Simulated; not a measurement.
# The In2S2 bilayer (AB) between two gates, part 3 of 3

How do the bands of the In2S2 bilayer (AB) follow a displacement field between two gates?

Plane-wave DFT, PBE-D3(BJ), built-in PAW.

So far, gap along the path (eV): step 3 (gated layer, displacement field 0, start network) 1.36; step 4 (displacement field 0.905 V/nm) 1.35; step 5 (displacement field 1.81 V/nm) 1.31; step 6 (displacement field 2.71 V/nm) 1.27.

### 7. Gated layer, displacement field 3.62 V/nm

Input file input.yaml:

```yaml
crystal:
  lattice:
    - [3.8775500685, 0.0, 0.0]
    - [-1.9387750342, 3.3580568637, 0.0]
    - [0.0, 0.0, 56.2268877553]
  atoms:
    - { symbol: S, position: [0.3333333333, 0.6666666667, 0.3823793359] }
    - { symbol: In, position: [0.0, 0.0, 0.4035745823] }
    - { symbol: In, position: [0.0, 0.0, 0.4533256002] }
    - { symbol: S, position: [0.3333333333, 0.6666666667, 0.4743874705] }
    - { symbol: S, position: [0.6666666667, 0.3333333333, 0.5256008851] }
    - { symbol: In, position: [0.3333333333, 0.6666666667, 0.5466741579] }
    - { symbol: In, position: [0.3333333333, 0.6666666667, 0.596426337] }
    - { symbol: S, position: [0.6666666667, 0.3333333333, 0.6176206641] }
  periodic: [true, true, false]
  symmetry: { detect: true }
kpoints:
  mp_grid: { grid: [24, 24, 1] }
  band_path:
    path: [[0, 0, 0], [0.5, 0, 0], [0.33333333, 0.33333333, 0], [0, 0, 0]]
    npoints: 16
hamiltonian:
  xc: pbe
  dispersion: d3bj
scf:
  occupations: { method: fermi_dirac, width: 0.02585 }
  convergence: { dr2_threshold: 1.0e-10 }
output:
  forces: true
  eigenvalues: true
  dos: { projected: true, e_range: [-3, 3], de: 0.01 }
  write_potential: true
  write_density: true
  volumetric_format: npy
  elf: true
external_charges:
  - { charge: 0, barrier: 10, axis: 3, height: 38.227, sigma: 0.25 }
  - { charge: -0.026042, axis: 3, height: 39.727, sigma: 0.5 }
  - { charge: 0, barrier: 10, axis: 3, height: 18.0, sigma: 0.25 }
  - { charge: 0.026042, axis: 3, height: 16.5, sigma: 0.5 }
```

Launch:

```console
dft run input.yaml --threads 4 --pin off --max-ram 8192MiB --backend cpu --events-out ev --progress --plain --runs-dir out
```

Numbers of over 12 decimals in the logs are rounded to 6 here.

The program printed:

```text
[...]
Crystal: 8 atoms, lattice volume = 732.132 Å³
Basis set: ecut = 420 eV, 14443 PW (Γ), exchange–correlation on 54×54×768 points (8 copies of the dense FFT grid, shifted against one another)
Bands: 46, of which v1, the nominal top of the filled ones, is band 38 counted from 1 (37 counted from 0)
Symmetry: 6 space group operations
[...]
k-points: 61 of 576 (time reversal used)
[...]
--- Band table (eV; the first three rows and the last of 61) ---
  k-point 0: bands = [... 34 lower, -6.8758, -6.7916, -6.7916, -6.0596, -4.7953, -4.0821, -3.3343, -2.8927, ... 4 higher]
  k-point 1: bands = [... 34 lower, -6.8941, -6.8106, -6.7878, -6.0422, -4.7000, -4.0150, -3.2451, -2.8012, ... 4 higher]
  k-point 2: bands = [... 34 lower, -7.0517, -6.8655, -6.7136, -6.0156, -4.4657, -3.8426, -3.0098, -2.5610, ... 4 higher]
  k-point 60: bands = [... 34 lower, -7.9906, -7.5415, -7.5199, -7.0067, -3.8771, -3.5125, -3.0470, -2.6835, ... 4 higher]
[key lines of the parts left out:]
SCF converged after 17 iterations
Free energy (F): -26005.733712 eV
Fermi energy:    -5.353314 eV
```

It took 2.5 min on 4 threads of Arm Neoverse V1, shared host; peak memory 2.2 GiB.

The gap, the smaller of path and mesh, is 1.212 eV.

### 8. Gated layer, displacement field -1.81 V/nm

input.yaml, as its differences from that of step 7:

```diff
@@ -37,4 +37,4 @@
   - { charge: 0, barrier: 10, axis: 3, height: 38.227, sigma: 0.25 }
-  - { charge: -0.026042, axis: 3, height: 39.727, sigma: 0.5 }
+  - { charge: 0.013021, axis: 3, height: 39.727, sigma: 0.5 }
   - { charge: 0, barrier: 10, axis: 3, height: 18.0, sigma: 0.25 }
-  - { charge: 0.026042, axis: 3, height: 16.5, sigma: 0.5 }
+  - { charge: -0.013021, axis: 3, height: 16.5, sigma: 0.5 }
```

The program printed:

```text
[...]
Crystal: 8 atoms, lattice volume = 732.132 Å³
Basis set: ecut = 420 eV, 14443 PW (Γ), exchange–correlation on 54×54×768 points (8 copies of the dense FFT grid, shifted against one another)
Bands: 46, of which v1, the nominal top of the filled ones, is band 38 counted from 1 (37 counted from 0)
Symmetry: 6 space group operations
[...]
k-points: 61 of 576 (time reversal used)
[...]
--- Band table (eV; the first three rows and the last of 61) ---
  k-point 0: bands = [... 34 lower, -6.9398, -6.9398, -6.8149, -6.1070, -4.7255, -4.1427, -3.2010, -3.0146, ... 4 higher]
  k-point 1: bands = [... 34 lower, -7.0418, -6.9585, -6.7441, -6.0915, -4.6254, -4.0797, -3.1115, -2.9230, ... 4 higher]
  k-point 2: bands = [... 34 lower, -7.1169, -7.0123, -6.6641, -6.0687, -4.3793, -3.9179, -2.8758, -2.6826, ... 4 higher]
  k-point 60: bands = [... 34 lower, -7.8779, -7.7435, -7.2711, -7.1936, -3.7914, -3.5526, -2.9553, -2.7620, ... 4 higher]
[key lines of the parts left out:]
SCF converged after 16 iterations
Free energy (F): -26005.766279 eV
Fermi energy:    -5.347382 eV
```

Wall time 2.4 min (4 threads); peak memory 2.2 GiB; 9.6 min of CPU time.

The gap, the smaller of path and mesh, is 1.338 eV.

### 9. The series together

This step: plane-wave DFT, PBE-D3(BJ), built-in PAW; response to a displacement field between two gates.

The potential behind each gate is read from every run and counted from the uncharged case.

This step gave:

```yaml
electrostatic_distance_between_the_gates: 9.589 Å
geometric_distance_between_the_gates: 23.23 Å
```

Electron's potential behind the upper gate less behind the lower, less the value without field. The step of the electron's potential energy between the gates by displacement field D/eps0:

```tsv
displacement field D/eps0 (V/nm)	step of the electron's potential energy between the gates (eV)
-1.81	-1.74
0.00	0
0.90	0.868
1.81	1.74
2.71	2.60
3.62	3.47
```

The smaller of the gaps on the path and on the k-mesh, counted as 0 under 0.03 eV. The gap by displacement field D/eps0:

```tsv
displacement field D/eps0 (V/nm)	gap (eV)
-1.81	1.34
0.00	1.36
0.90	1.35
1.81	1.31
2.71	1.27
3.62	1.21
```

By hand: 3.62 V/nm over the 23.23 Å between the sheets would give 8.41 V in vacuum; the run has 3.47 V, as over 9.58 Å.

### 10. Varying the input

This step: plane-wave DFT, PBE-D3(BJ), built-in PAW.

An input spoilt on purpose, to show how the run answers: it repeats the earlier run at 0.905 V/nm with scf.max_iter to 5.

input.yaml, as its differences from that of step 8:

```diff
@@ -27,2 +27,3 @@
   convergence: { dr2_threshold: 1.0e-10 }
+  max_iter: 5
 output:
@@ -30,3 +31,2 @@
   eigenvalues: true
-  dos: { projected: true, e_range: [-3, 3], de: 0.01 }
   write_potential: true
@@ -34,7 +34,6 @@
   volumetric_format: npy
-  elf: true
 external_charges:
   - { charge: 0, barrier: 10, axis: 3, height: 38.227, sigma: 0.25 }
-  - { charge: 0.013021, axis: 3, height: 39.727, sigma: 0.5 }
+  - { charge: -0.006511, axis: 3, height: 39.727, sigma: 0.5 }
   - { charge: 0, barrier: 10, axis: 3, height: 18.0, sigma: 0.25 }
-  - { charge: -0.013021, axis: 3, height: 16.5, sigma: 0.5 }
+  - { charge: 0.006511, axis: 3, height: 16.5, sigma: 0.5 }
```

The program printed:

```text
Engine: dft, aarch64-unknown-linux-gnu
Pseudopotentials: kind: paw
Pseudopotential: S, paw, valence charge 6, recommended cutoff 420 eV (normal), S.paw
Pseudopotential: In, paw, valence charge 13, recommended cutoff 420 eV (normal), In.paw
Functional definition: PBE
  parameter kappa = 0.804
  parameter beta = 0.066725
  exchange = pbe_x(kappa = kappa, mu = beta*pi^2/3)
  correlation = pbe_c(beta = beta)
Crystal: 8 atoms, lattice volume = 732.132 Å³
Basis set: ecut = 420 eV, 14443 PW (Γ), exchange–correlation on 54×54×768 points (8 copies of the dense FFT grid, shifted against one another)
Bands: 46, of which v1, the nominal top of the filled ones, is band 38 counted from 1 (37 counted from 0)
Symmetry: 6 space group operations
Space group: P3m1 (ITA 156), of the structure as read, at distance tolerance 9.0e-5 Å
k-points: 61 of 576 (time reversal used)
Non-local potential: S, projectors of the file, l = 0: 2, l = 1: 2, l = 2: 2
Non-local potential: In, projectors of the file, l = 0: 2, l = 1: 2, l = 2: 2, l = 3: 2
PAW form: soft (Blöchl's): semilocal exchange-correlation on the pseudo side does not see the compensation charge
PAW one-centre angular grid: S, 110 points (default); XC on 64 Gauss nodes
PAW one-centre angular grid: In, 590 points (default); XC on 64 Gauss nodes
Initial density: superposition of atomic densities (neutral atoms: chi_scale 0, normalization atom, screened)
Initial wavefunctions: pseudopotential atomic-orbital guess
Functional: x = pbe(κ = 0.804, μ = 0.219515), c = pbe(β = 0.066725)
SCF iter   1: F=—  HF=-26007.417587 eV  |F-HF|=—  |Δ(HF+E_count)|=         —  Δρ=2.07e-2  dr2=6.57e0  ethr=3.10e-3  ⟨swp⟩=14.7  Hψ=19275  notcnv=0
preconditioner: auto → Resta (q_TF=auto, 1.870 Å⁻¹)  ε∞=1.8  [insulator: Δε(μ)=1.641 eV  Ē_g=13.082 eV  σ=0.026 eV  W_gap=1.00  n_scr=32 (ndim 8)  ℏωp=12.0 eV  f_vac=0.698  D(μ)=0.00/eV (n_scr^D=0)  ε∞_Penn≈1.8  vacuum switching on, ρ_ref=1.2e-2 e/Å³]
SCF iter   2: F=—  HF=-26005.995726 eV  |F-HF|=—  |Δ(HF+E_count)|=    1.42e0  Δρ=1.04e-2  dr2=1.52e0  ethr=3.10e-3  ⟨swp⟩=5.0  Hψ=8061  notcnv=0  defer=210
SCF iter   3: F=—  HF=-26005.787542 eV  |F-HF|=—  |Δ(HF+E_count)|=   2.08e-1  Δρ=5.45e-3  dr2=2.39e-1  ethr=2.00e-3  ⟨swp⟩=16.1  Hψ=33691  notcnv=0
SCF iter   4: F=—  HF=-26005.789536 eV  |F-HF|=—  |Δ(HF+E_count)|=   1.99e-3  Δρ=2.36e-3  dr2=1.85e-1  ethr=3.15e-4  ⟨swp⟩=15.0  Hψ=24445  notcnv=0
SCF iter   5: F=—  HF=-26005.781150 eV  |F-HF|=—  |Δ(HF+E_count)|=   8.39e-3  Δρ=1.20e-3  dr2=8.80e-2  ethr=2.43e-4  ⟨swp⟩=14.1  Hψ=23937  notcnv=0
Error: did not converge after 5 iterations: dr2 = 8.80e-2 (threshold 1.00e-10), under the density mixer `msr1`, which `scf.mixing.algorithm: auto` chose by the deck's other keys (type `scf.mixing.algorithm: msr1` to keep it); raise `scf.max_iter`, which need not help a stalled SCF, or adjust the mixing (`scf.mixing`) or, under a smearing, its width (`scf.occupations.width`, in either direction: another width is another result); this SCF holds its density and magnetisation to the symmetry operations that it keeps, and cannot end on a state that breaks one of them: if the state sought breaks one, re-run with `crystal.symmetry.detect: [rest of the remark cut]
```

Elapsed: 79 s, on 4 threads; peak memory 1.9 GiB.

Residual by cycle:

cycle, log10 residual and a bar from the least value:
```
        1        0.8 ##############################
        2        0.2 ####################
        3       -0.6 #######
        4       -0.7 #####
        5       -1.1
```

No converged result was reached; the numbers in the log don't describe the system.

After 5 cycles the residual stands at 0.088. The cap of 5 cycles in the input ended the loop.

The program's message: “Error: did not converge after 5 iterations: dr2 = 8.80e-2 (threshold 1.00e-10), under the density mixer `msr1`, which `scf.mixing.algorithm: auto` chose by the deck's other keys (type `scf.mixing.algo …”

The fault put into the input: too few SCF iterations.

### 11. Varying the input

An input spoilt on purpose, to show how the run answers: it repeats the earlier run at 0.905 V/nm with crystal.atoms[0].position to [0.66666667, 0.33333333, 0.52560089], and scf.max_iter set to 60.

input.yaml, as its differences from that of step 10:

```diff
@@ -6,3 +6,3 @@
   atoms:
-    - { symbol: S, position: [0.3333333333, 0.6666666667, 0.3823793359] }
+    - { symbol: S, position: [0.66666667, 0.33333333, 0.52560089] }
     - { symbol: In, position: [0.0, 0.0, 0.4035745823] }
@@ -27,3 +27,3 @@
   convergence: { dr2_threshold: 1.0e-10 }
-  max_iter: 5
+  max_iter: 60
 output:
```

The program printed:

```text
Error: atoms 0 (S) and 4 (S) coincide: fractional positions [0.66666667, 0.33333333, 0.52560089] and [0.6666666667, 0.3333333333, 0.5256008851] are 2.76e-7 Å apart, within the symmetry tolerance 1e-5 (fractional) on every axis — remove the duplicate or separate the sites (indices count the expanded atom list at the failing check: the typed cell's during the `space_group:` round-trip, otherwise the final one with `supercell:` and `defects:` applied)
```

Run time: 0.02 s. Hardware: 4 threads; peak memory 0.035 GiB.

The input was rejected at the start.

The program's message: “Error: atoms 0 (S) and 4 (S) coincide: fractional positions [0.66666667, 0.33333333, 0.52560089] and [0.6666666667, 0.3333333333, 0.5256008851] are 2.76e-7 Å apart, within the symmetry tolerance 1e-5 …”

The fault put into the input: atoms that overlap.

### 12. Results

```json
{
 "gap with uncharged gates": "1.36 eV",
 "electrostatic distance between the gates": "9.59 Å",
 "geometric distance between the gates": "23.2 Å",
 "gap at 3.62 V/nm": "1.21 eV"
}
```

What this shows: The gap goes from 1.36 to 1.21 eV at 3.6 V/nm. The layers screen the field: the voltage is that of a vacuum gap 13.6 Å narrower than the real distance. The gates are charged sheets behind model barriers, not atoms. Gaps are the smaller of those on the path and on the mesh; band edges between these points would make them smaller still. Spin-orbit coupling is left out, which matters for the bands of elements this heavy.

[Logs are printed without paths, hosts, clocks, repeated set-up lines and the standing remarks that a program may print on its own settings, such as how far it seeks lower states.]

[Hosts, paths, dates, database ids (printed as entryN), source tags and the programs' standing remarks are cut or masked in the printed files.]

[Maps of the electrostatic potential energy from the program leave out the sawtooth potential of an applied field or a dipole correction, so their vacuum need not be flat; planar profiles and work functions include it.]
